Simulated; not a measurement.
# Photoemission of amorphous Li3PO4, part 6 of 7

How wide do site differences make the core lines of amorphous Li3PO4?

DFT, PBE, plane-wave PAW, scalar-relativistic; PAW set soft_1.

So far. Step 5 (Dynamics at 300 K): Beyond half the shortest lattice vector, 3.5 Å, g(r) counts periodic images.

### 7. Valence states

First the ground state, then the DOS by atom and shell, which the cross sections turn into spectra.

Contents of input.yaml:

```yaml
crystal:
  lattice:
    - [7.0445875926, 0.0, 0.0]
    - [0.0, 7.0445875926, 0.0]
    - [0.0, 0.0, 7.0445875926]
  atoms:
    - { symbol: Li, position: [0.142773459, 0.3161890051, 1.2314289878] }
    - { symbol: Li, position: [0.0434366441, 0.4442886332, 0.6678398138] }
    - { symbol: Li, position: [-0.4700873711, 0.9938413426, 0.9754073659] }
    - { symbol: Li, position: [0.2277959443, -0.1412715239, 0.2730271313] }
    - { symbol: Li, position: [-0.0515165485, 0.6439692028, 0.3161939069] }
    - { symbol: Li, position: [0.2924057958, 0.5420147329, 0.9139482172] }
    - { symbol: Li, position: [0.6748252769, 0.943353308, 0.3133524156] }
    - { symbol: Li, position: [-0.3936035605, 0.3144174917, 0.2042321099] }
    - { symbol: Li, position: [0.5257365734, -0.0969986881, 1.6363385631] }
    - { symbol: Li, position: [0.851357326, 0.2565283164, 0.946260229] }
    - { symbol: Li, position: [-0.1384481207, 0.900809984, -0.0087412993] }
    - { symbol: Li, position: [0.5830635909, 0.300654801, 0.6459333494] }
    - { symbol: P, position: [0.3648789285, 0.5867914311, 0.4447773856] }
    - { symbol: P, position: [0.206981053, 1.1094462695, -0.12826733] }
    - { symbol: P, position: [-0.0551767795, 1.0597245702, 0.5379632367] }
    - { symbol: P, position: [0.698163854, 0.5891842241, 0.9214774534] }
    - { symbol: O, position: [0.131867108, 0.3056811749, -0.0641454746] }
    - { symbol: O, position: [0.7305013573, 1.078349473, 0.56281029] }
    - { symbol: O, position: [-0.1518910051, 0.629826871, 0.0793589181] }
    - { symbol: O, position: [0.3826660467, 0.1149548333, 0.7471418775] }
    - { symbol: O, position: [-0.2743523954, 1.0980872841, 0.1079863681] }
    - { symbol: O, position: [0.272110874, 0.5874421932, 0.6448127069] }
    - { symbol: O, position: [0.5282099156, 0.4783790357, 0.0025647417] }
    - { symbol: O, position: [0.239039556, 0.9802419373, 1.0431961327] }
    - { symbol: O, position: [0.0248425363, 0.0143036656, 0.7592794494] }
    - { symbol: O, position: [-0.0079357491, -0.1128805073, 0.4165310931] }
    - { symbol: O, position: [0.4615058176, 0.7845943426, 0.4058223014] }
    - { symbol: O, position: [0.2044672248, 0.5716185342, 0.2892605629] }
    - { symbol: O, position: [0.6385434059, 0.7847570522, 0.8424630122] }
    - { symbol: O, position: [0.5040091618, 0.4203418102, 0.4231320077] }
    - { symbol: O, position: [-0.2094661124, 0.4607736838, 0.7654694691] }
    - { symbol: O, position: [0.0447569843, 0.2416438068, 0.4765003885] }
kpoints:
  mp_grid: { grid: [2, 2, 2] }
scf:
  occupations: { method: fermi_dirac, width: 0.03 }
  n_extra_bands: 24
hamiltonian:
  xc: pbe
  pseudopotentials: { kind: paw, paw: { folder: soft_1 } }
output:
  forces: true
  stress: true
  dos:
    projected:
      site_lists:
        Li: [0, 1, 2, 3, 4, 5, 6, 7, 8, 9, 10, 11]
        P: [12, 13, 14, 15]
        O: [16, 17, 18, 19, 20, 21, 22, 23, 24, 25, 26, 27, 28, 29, 30, 31]
    de: 0.05
    e_range: [-30, 12]
    method: { smearing: { sigma: 0.15, scheme: gaussian } }
  write_density: true
  write_potential: true
  elf: true
  volumetric_format: npy
```

Started as:

```bash
$ dft run input.yaml --threads 8 --pin off --max-ram 23552MiB --backend cpu --events-out ev --progress --plain --runs-dir out
```

Numbers of over 12 decimals in the logs are rounded to 6 here.

What it wrote:

```text
[...]
Crystal: 32 atoms, lattice volume = 349.596 Å³
Basis set: ecut = 420 eV, 6859 PW (Γ), exchange–correlation on 96×96×96 points (8 copies of the dense FFT grid, shifted against one another)
Bands: 100, of which v1, the nominal top of the filled ones, is band 76 counted from 1 (75 counted from 0)
Symmetry: 1 space group operations
[...]
k-points: 8
[...]
SCF iter   1: F=—  HF=-14603.563252 eV  |F-HF|=—  |Δ(HF+E_count)|=         —  Δρ=1.04e-1  dr2=4.70e1  ethr=3.10e-3  ⟨swp⟩=7.0  Hψ=3707  notcnv=0  defer=49
[...]
SCF iter  12: F=-14589.999342 eV  HF=-14589.999342 eV  |F-HF|=3.26e-8  |Δ(HF+E_count)|=   2.34e-7  Δρ=5.99e-6  dr2=9.49e-8  ethr=6.58e-11  ⟨swp⟩=25.1  Hψ=8440  notcnv=0
SCF 1 converged in 12 iterations: F = -14589.999342 eV  dr2 = 9.49e-8
[...]
SCF converged after 12 iterations
Free energy (F): -14589.999342 eV
[...]
Internal energy: -14589.999342 eV  (E = F + TS)
E sigma→0 (E₀):  -14589.999342 eV
Fermi energy:    5.242629 eV
[...]
--- Forces (eV/Å), atoms counted from 1 ---
  atom   1  Li     0.00224026     0.00264952     0.00989510
  atom   2  Li     0.00575452    -0.01212490    -0.00170852
  atom   3  Li    -0.00060788    -0.01510678     0.00028459
  atom   4  Li    -0.01262639     0.01161787     0.00234664
  atom   5  Li     0.00341504    -0.01637232    -0.00533171
  atom   6  Li     0.01036342     0.00217879    -0.01014314
  atom   7  Li    -0.00679565     0.00961628    -0.00617874
  atom   8  Li     0.00341144     0.00902293     0.00477989
  atom   9  Li    -0.00232798     0.00745284     0.00915811
  atom  10  Li    -0.02034625     0.01026021     0.00479045
  atom  11  Li    -0.00738816    -0.01207091     0.00735112
  atom  12  Li     0.00396513    -0.00376901    -0.01039035
  atom  13  P     -0.01516249    -0.02276058     0.00866398
  atom  14  P      0.01796813    -0.00572777     0.00690306
  atom  15  P     -0.00412456     0.02645647    -0.00046132
  atom  16  P     -0.00279315    -0.02590043    -0.01298122
  atom  17  O     -0.00510229     0.00030957     0.00399679
  atom  18  O      0.00624530    -0.00244701    -0.00179819
  atom  19  O      0.00896077     0.01065741    -0.00530815
  atom  20  O      0.00125150    -0.01209358    -0.00541720
  atom  21  O      0.00730346    -0.01282277    -0.00221690
  atom  22  O      0.00252529     0.01257191    -0.00137446
  atom  23  O     -0.00424301     0.00735753     0.00059658
  atom  24  O     -0.02282514     0.01023942    -0.01633753
  atom  25  O      0.01165202     0.00588455     0.00474316
  atom  26  O     -0.00016924    -0.01860874    -0.00876800
  atom  27  O      0.01213340     0.01051702     0.00219020
  atom  28  O      0.00130131     0.01227261    -0.00061725
  atom  29  O      0.00639990    -0.00013948     0.00077927
  atom  30  O     -0.00399784    -0.00155895    -0.00399718
  atom  31  O     -0.00050877     0.01394659     0.02487777
  atom  32  O      0.00411479    -0.00156675     0.00161578
  max |Σ_I F_I| component: 5.85e-5 eV/Å
--- Stress (GPa, compression-positive) ---
        2.096401      -1.238460       0.961294
       -1.238436       2.352965      -0.359261
        0.961297      -0.359221       1.365072
  P = ⅓ Tr σ = 1.9381 GPa (19.381 kbar)
--- Band table (eV; the first three rows and the last of 8) ---
  k-point 0: bands = [... 72 lower, 2.3797, 2.5959, 2.7637, 3.0498, 7.3456, 8.8238, 9.5971, 9.7281, ... 20 higher]
  k-point 1: bands = [... 72 lower, 2.3858, 2.5968, 2.7747, 2.9955, 8.2907, 8.4107, 9.0803, 9.7191, ... 20 higher]
  k-point 2: bands = [... 72 lower, 2.3638, 2.5851, 2.7870, 3.1038, 8.0558, 8.3934, 9.4272, 9.7693, ... 20 higher]
  k-point 7: bands = [... 72 lower, 2.4162, 2.5893, 2.7882, 3.0913, 8.7943, 9.0419, 9.2516, 9.4725, ... 20 higher]
```

Elapsed: 4.7 s, on 8 threads of Arm Neoverse V1, shared host; peak memory 1.5 GiB.

A gap read on the k-mesh alone can miss the band edges.

This step gave:

```
pressure                                       : 1.938 GPa
gap on the k-mesh                              : 4.242 eV
zero of energy                                 : valence-band maximum
share of occupied states in no projected shell : 0.0149 of the occupied states in the window
```

The DOS has structure finer than the step of the table below, so its rows give means over 1 eV, whole bins alone (the curve runs from -23.9 to 9.51 eV). Peaks (eV: height): total -17.8: 29.7, -5.2: 23.0, -2.3: 24.9, -1.1: 18.7; O 2p -7.5: 7.20, -5.2: 16.6, -2.3: 23.7, -1.1: 18.3; P 3p -18.6: 3.28, -17.8: 5.12, -5.2: 3.60, 9.1: 3.61; O 2s -20.3: 6.92, -18.6: 13.1, -17.8: 23.2, -14.5: 6.23; Li 2s 5.6: 2.74, 7.0: 2.68, 8.5: 2.29, 9.2: 1.94.

* holds the states left over by the projection beside any projected weight of its own. DOS against E, zero at the valence-band maximum; means over each step; values in states/eV/cell:

```tsv
E (eV)	total	O 2p	P 3p	O 2s	Li 2s	Li 2p*	P 3s
-23	0	0	0	0	0	0	0
-22	2.00	0.134	0.0728	1.20	0.127	0	0.460
-21	2.25	0.209	0.0510	1.35	0.111	0	0.515
-20	5.00	0.364	0.199	3.15	0.305	0	0.957
-19	7.50	0.169	1.40	5.69	0.148	0	0.0253
-18	12.8	0.231	2.25	9.91	0.257	0	0.00600
-17	0.495	0.00869	0.0866	0.387	0.00758	0	1.5e-4
-16	0	0	0	0	0	0	0
-15	1.13	0.00110	7.1e-4	1.01	0.108	0	0.00117
-14	0.871	8.5e-4	5.5e-4	0.782	0.0836	0	9.0e-4
-13	0	0	0	0	0	0	0
-12	0	0	0	0	0	0	0
-11	0.211	0.122	0.0295	0.0281	0.00163	0.00247	0.0278
-10	1.79	1.03	0.253	0.238	0.0128	0.0212	0.233
-9	0	0	0	0	0	0	0
-8	4.23	2.48	0.0365	0.936	0.150	0.0366	0.595
-7	4.57	2.91	0.434	0.737	0.111	0.0493	0.322
-6	7.15	5.11	1.09	0.654	0.185	0.0931	0.0113
-5	14.3	10.4	2.16	1.20	0.314	0.208	0.0113
-4	9.60	8.62	0.209	0.108	0.387	0.271	0.00380
-3	18.7	17.3	0.233	0.0974	0.491	0.556	0.00527
-2	17.2	16.5	0.150	0.0482	0.166	0.357	0.00463
-1	13.5	13.1	0.0201	0.0172	0.148	0.195	0.00170
0	4.83	4.50	0.00507	0.0135	0.186	0.119	8.4e-4
1	0	0	0	0	0	0	0
2	0	0	0	0	0	0	0
3	0	0	0	0	0	0	0
4	0.245	0.00364	0.00238	0.0708	0.152	0.00983	0.00651
5	1.94	0.177	0.0364	0.339	1.12	0.187	0.0755
6	4.68	0.448	0.270	0.498	2.26	0.980	0.227
7	9.05	1.06	1.60	0.636	2.27	2.94	0.540
8	12.1	1.66	2.67	0.644	2.10	4.39	0.660
9	12.6	1.82	2.87	0.575	1.70	4.83	0.761
```

Simulated valence spectra by photon energy, shown to 13 eV, since a deeper line would dwarf them at some energies; the 100 % can be that line's tail at the edge; this run's widths, added to any smearing of the DOS itself: Gaussian 0.2 eV, Lorentzian 0.1 eV plus 0.08 an eV of depth. The intensity by binding energy, zero at the valence-band maximum; values in % of the maximum within 13 eV:

```tsv
binding energy (eV)	21.2 eV	40.8 eV	100 eV	1486.7 eV	9251.7 eV
-1.0	1.88	1.91	2.00	2.31	1.55
-0.5	3.54	3.57	3.65	3.41	1.88
0.0	28.9	28.9	28.8	18.7	5.45
0.5	52.6	52.5	52.3	32.6	8.30
1.0	81.8	81.8	81.4	49.5	11.5
1.5	53.7	53.7	53.6	33.7	8.76
2.0	82.5	82.5	82.4	52.5	13.9
2.5	96.6	96.6	96.6	63.0	17.6
3.0	87.8	87.7	87.9	59.1	17.9
3.5	64.2	64.2	64.7	47.4	17.2
4.0	45.8	45.9	46.9	39.8	18.0
4.5	32.4	32.8	34.8	42.3	26.3
5.0	51.5	52.3	58.1	90.9	63.1
5.5	44.0	44.8	50.1	81.8	58.4
6.0	27.7	28.3	31.9	55.7	42.5
6.5	22.3	23.0	26.4	52.9	45.1
7.0	16.9	17.9	21.2	55.3	57.6
7.5	17.8	19.5	24.1	82.5	98.3
8.0	11.3	12.4	15.4	53.6	64.4
8.5	4.79	5.26	6.55	22.2	25.8
9.0	2.82	3.11	3.93	13.5	15.2
9.5	2.57	2.85	3.66	12.9	14.6
10.0	3.92	4.31	5.51	19.4	22.6
10.5	4.52	4.97	6.37	22.7	26.7
11.0	2.20	2.52	3.44	13.9	15.8
11.5	-	1.48	2.24	10.9	12.0
12.0	-	1.12	1.92	10.9	11.8
12.5	-	0.990	1.92	12.4	13.3
```

Maxima picked by a test of local sharpness, so broad peaks and shoulders can be missing; peaks within 0.45 eV of a curve's cut are left out. Valence peaks, by row:

```tsv
photon energy (eV)	binding energy (eV)	height (% of the maximum within 13 eV)	main shell	its share (%)
21.2	10.31	4.913	O 2p	96.11
21.2	7.511	17.84	O 2p	97.75
21.2	5.161	55.19	O 2p	96.61
21.2	2.311	100	O 2p	99.47
21.2	1.011	82.3	O 2p	99.76
40.8	18.01	8.496	O 2s	80.96
40.8	10.31	5.379	O 2p	88.19
40.8	7.511	19.55	O 2p	89.31
40.8	5.161	56.11	O 2p	95.13
40.8	2.311	100	O 2p	99.56
40.8	1.011	82.35	O 2p	99.79
100	18.01	28.14	O 2s	88.44
100	14.56	6.377	O 2s	90.96
100	10.31	6.854	O 2p	68.71
100	7.511	24.23	O 2p	71.55
100	5.161	62.56	O 2p	84.69
100	2.311	100	O 2p	98.82
100	1.011	81.98	O 2p	99.49
1487	18.01	243.9	O 2s	95.01
1487	14.56	55.58	O 2s	97.2
1487	10.36	24.09	O 2s	55.18
1487	7.561	83.48	O 2s	59.99
1487	5.211	100	O 2s	52.99
1487	2.311	64.54	O 2p	87.77
1487	1.011	49.85	O 2p	93.78
9252	18.01	256	O 2s	96.45
9252	14.56	59.27	O 2s	97.13
9252	10.36	28.37	O 2s	49.91
9252	7.561	100	O 2s	53.37
9252	5.211	70.19	O 2s	80.46
9252	2.911	18.02	O 2p	50.84
9252	1.011	11.55	O 2p	72.15
```

The intensity has structure finer than the step of the table below, so its rows give means over 1 eV, whole bins alone (the curve runs from -23.9 to 1.41 eV). Peaks (eV: height): P K-beta -18.1: 66.6, -5.2: 99.7; P K-beta, E along x -18.0: 65.7, -5.2: 103; P K-beta, E along y -18.3: 77.1, -5.4: 101; P K-beta, E along z -17.9: 58.4, -5.2: 98.2; P L2,3 -20.5: 85.7, -10.3: 29.2, -7.6: 99.9.

Shapes are the site's partial DOS without matrix elements, which overweights lines from ligand s bands. The intensity by emission energy less the core level's binding energy, zero at the valence-band maximum; means over each step; 7 of 9 lines; values in % of the unpolarised maximum:

```tsv
emission energy less the core level's binding energy (eV)	P K-beta	P K-beta, E along x	P K-beta, E along y	P K-beta, E along z	P L2,3	O K	O K, E along x
-23	4.94	5.16	4.49	5.18	20.6	0.358	0.350
-22	8.11	8.51	7.20	8.62	44.5	0.660	0.645
-21	13.6	14.2	13.0	13.8	71.4	1.08	1.07
-20	27.1	27.6	28.2	25.5	70.7	1.22	1.21
-19	51.8	51.0	60.4	43.9	29.2	1.02	1.01
-18	64.0	63.6	72.1	56.3	12.3	0.950	0.956
-17	38.9	40.0	39.2	37.4	6.59	0.619	0.620
-16	16.4	16.9	16.6	15.8	4.20	0.416	0.417
-15	8.54	8.69	8.71	8.20	3.19	0.400	0.402
-14	5.55	5.61	5.59	5.44	2.72	0.458	0.462
-13	4.39	4.44	4.20	4.54	2.73	0.596	0.606
-12	4.60	4.65	3.84	5.29	4.01	0.952	0.980
-11	7.99	8.18	5.01	10.8	13.8	2.57	2.72
-10	10.1	10.4	6.07	14.0	21.5	3.91	4.12
-9	7.34	7.29	6.02	8.70	13.2	3.44	3.46
-8	12.4	12.0	11.3	13.8	64.0	11.7	11.4
-7	33.7	30.7	30.7	39.8	50.2	18.5	17.9
-6	68.4	64.2	74.0	67.0	9.43	30.2	30.2
-5	84.5	89.4	80.7	83.5	4.27	45.9	47.6
-4	32.6	34.3	28.6	35.1	2.29	48.6	49.7
-3	19.7	18.2	19.1	21.8	1.88	85.8	83.2
-2	12.1	12.4	11.6	12.3	1.49	83.6	82.8
-1	4.82	4.85	4.76	4.84	0.912	69.4	71.0
0	2.53	2.53	2.45	2.60	0.651	28.2	27.5
```

Electrostatic potential energy in the bc plane at fractional x = 0.228, with atoms of Li and P and O within 0.2 Å of it. With pseudopotentials it is smooth inside the atoms' cores, unlike the true potential.

Values in eV, 11 rows by 16 columns, each cell a mean:
```
-25 -33 -32 -15  -6  -4   4   0 -13 -11   1   6   8   8   5  -9
-27 -37 -37 -24   0   4   6   3  -6  -4   3   7   8   8   6   0
 -5 -16 -16  -4   5   7   7   7   4   0   5   8   9   8   7   4
  7   6   6   7   8   8   8   7 -13 -30 -19   7   9   9   8   8
  8   8   9   9   9   9   8   7  -4 -18  -8   7   9   9   8   8
  8   8   9   9   9   9   8   5   1  -2   0   5   7   8   8   8
  7   8   8   8   7   7   7   5  -4 -12  -3   4   4   1   2   5
  5   7   6   5   1   0   4   3 -28 -36 -20   3  -5 -25 -24  -4
  6   7   6   3  -4  -7   1   5  -8 -16  -3   6  -1 -17 -16  -1
-13   3   7   5   4   3   5   7   8   8   8   8   6   5  -1 -16
-35 -11   0   3   5   6   7   5   3   3   5   7   8   8 -11 -35
```
Columns run along b (7.0 Å; values clipped at the 3rd and 97th percentile), rows up along c (7.0 Å). Atoms in or near the plane, at fractional coordinates: Li at (0.86, 0.27), P at (0.11, 0.87), O at (0.98, 0.04), O at (0.57, 0.29).

ELF in the bc plane at fractional x = 0.228, with atoms of Li and P and O within 0.2 Å of it. It is the smooth field of the valence electrons, not physical close to the nuclei.

Values, 11 rows by 16 columns, each cell a mean:
```
0.75 0.49 0.25 0.61 0.75 0.80 0.69 0.13 0.30 0.42 0.04 0.00 0.09 0.39 0.62 0.71
0.30 0.09 0.10 0.42 0.53 0.58 0.44 0.07 0.11 0.14 0.09 0.07 0.01 0.04 0.13 0.28
0.28 0.43 0.49 0.33 0.14 0.11 0.07 0.23 0.55 0.66 0.68 0.52 0.13 0.01 0.03 0.12
0.09 0.19 0.23 0.13 0.03 0.02 0.15 0.64 0.83 0.75 0.82 0.76 0.33 0.02 0.01 0.04
0.02 0.03 0.03 0.05 0.07 0.03 0.09 0.46 0.72 0.73 0.74 0.56 0.17 0.02 0.01 0.01
0.01 0.03 0.14 0.28 0.23 0.06 0.03 0.15 0.32 0.39 0.34 0.18 0.05 0.02 0.02 0.02
0.01 0.03 0.14 0.25 0.14 0.03 0.09 0.37 0.63 0.68 0.59 0.29 0.05 0.02 0.02 0.02
0.01 0.02 0.02 0.02 0.03 0.03 0.19 0.70 0.72 0.53 0.76 0.54 0.08 0.63 0.69 0.09
0.41 0.32 0.09 0.01 0.10 0.14 0.09 0.62 0.82 0.80 0.81 0.53 0.06 0.39 0.34 0.22
0.81 0.70 0.27 0.06 0.10 0.11 0.05 0.14 0.38 0.50 0.43 0.16 0.04 0.30 0.65 0.79
0.59 0.73 0.34 0.27 0.57 0.67 0.48 0.10 0.02 0.02 0.02 0.01 0.16 0.63 0.83 0.60
```
Columns run along b (7.0 Å), rows up along c (7.0 Å). Atoms in or near the plane, at fractional coordinates: Li at (0.86, 0.27), P at (0.11, 0.87), O at (0.98, 0.04), O at (0.57, 0.29).

Valence density in the bc plane at fractional x = 0.228, with atoms of Li and P and O within 0.2 Å of it. It is the smooth field of the valence electrons, not physical close to the nuclei.

Ten steps, logarithmic in the rise over the least value, from '_' (0.0 e/Å³) to '@' (7.4 e/Å³), each cell a mean:
```
##**++==++++**++--::====..______..--++##
++++--==++****++--::++**::________..--==
==--::==++++====::..--==..__________::--
==========----::......::::..________..::
--======--::......::--====--..________::
::------::..____..--++####++--..______..
..::::::..______..--**%%%%##==..________
____....________..--**%%%%**--..________
________________..--++****++--..________
________....____..::--====--::..________
________......__..::--====--::..________
________....____..--==++++==::....______
______________..::==**####++--..--==::__
______________..::++%%@@%%**--::##%%**..
__________..::::::++%%@@%%**----%%@@%%::
::..______..--::::--**##**==::..++**++::
==--::______......::--==--::..__..::==++
##++--..........__..........____..--**%%
@@##==::::::::::..______________::==##@@
@@##++----====--::..____________::==##@@
```
Columns run along b (7.0 Å), rows up along c (7.0 Å). Atoms in or near the plane, at fractional coordinates: Li at (0.86, 0.27), P at (0.11, 0.87), O at (0.98, 0.04), O at (0.57, 0.29).

The spectra weight each projected shell by its atomic cross section (Dirac–Hartree–Slater) and angular factor, for unpolarised light with the analyser at 54.7° from the beam. Broadening, on top of any smearing of the DOS itself: a Gaussian of 0.2 eV and a Lorentzian of 0.1 eV plus 0.08 times the binding energy (full widths), Fermi edge at 77 K. Curves are cut 10 eV under the photon energy, above any shell that the free atom's threshold puts out of reach, or at the lower edge of the window: 11.2 eV at 21.2 eV, 23.9 eV at 40.8 eV, 23.9 eV at 100 eV, 23.9 eV at 1486.7 eV and 23.9 eV at 9251.7 eV. A star in tables and legends marks shells that hold the states left over by the projection (1.5 % of the filled ones), a stand-in for orbitals that the files don't project on. Dipole terms alone, which is rough above 3 keV; no background, satellites or final-state effects.

Share of each shell in the spectrum's area (%), by photon energy:

```tsv
shell	21.2 eV	40.8 eV	100 eV	1486.7 eV	9251.7 eV
O 2s	0.0	7.4	22.0	73.9	81.4
O 2p	98.6	90.9	74.1	15.3	2.8
P 3s	0.0	0.5	0.9	6.8	14.1
P 3p	0.8	0.9	2.7	4.0	1.6
```

The largest force component on a free atom is 0.026 eV/Å, so the atoms are at rest for these settings too.

[end of part 6 of 7]

[Logs are printed without paths, hosts, clocks, repeated set-up lines and the standing remarks that a program may print on its own settings, such as how far it seeks lower states.]

[Hosts, paths, dates, database ids (printed as entryN), source tags and the programs' standing remarks are cut or masked in the printed files.]

[Maps of the electrostatic potential energy from the program leave out the sawtooth potential of an applied field or a dipole correction, so their vacuum need not be flat; work functions include it.]
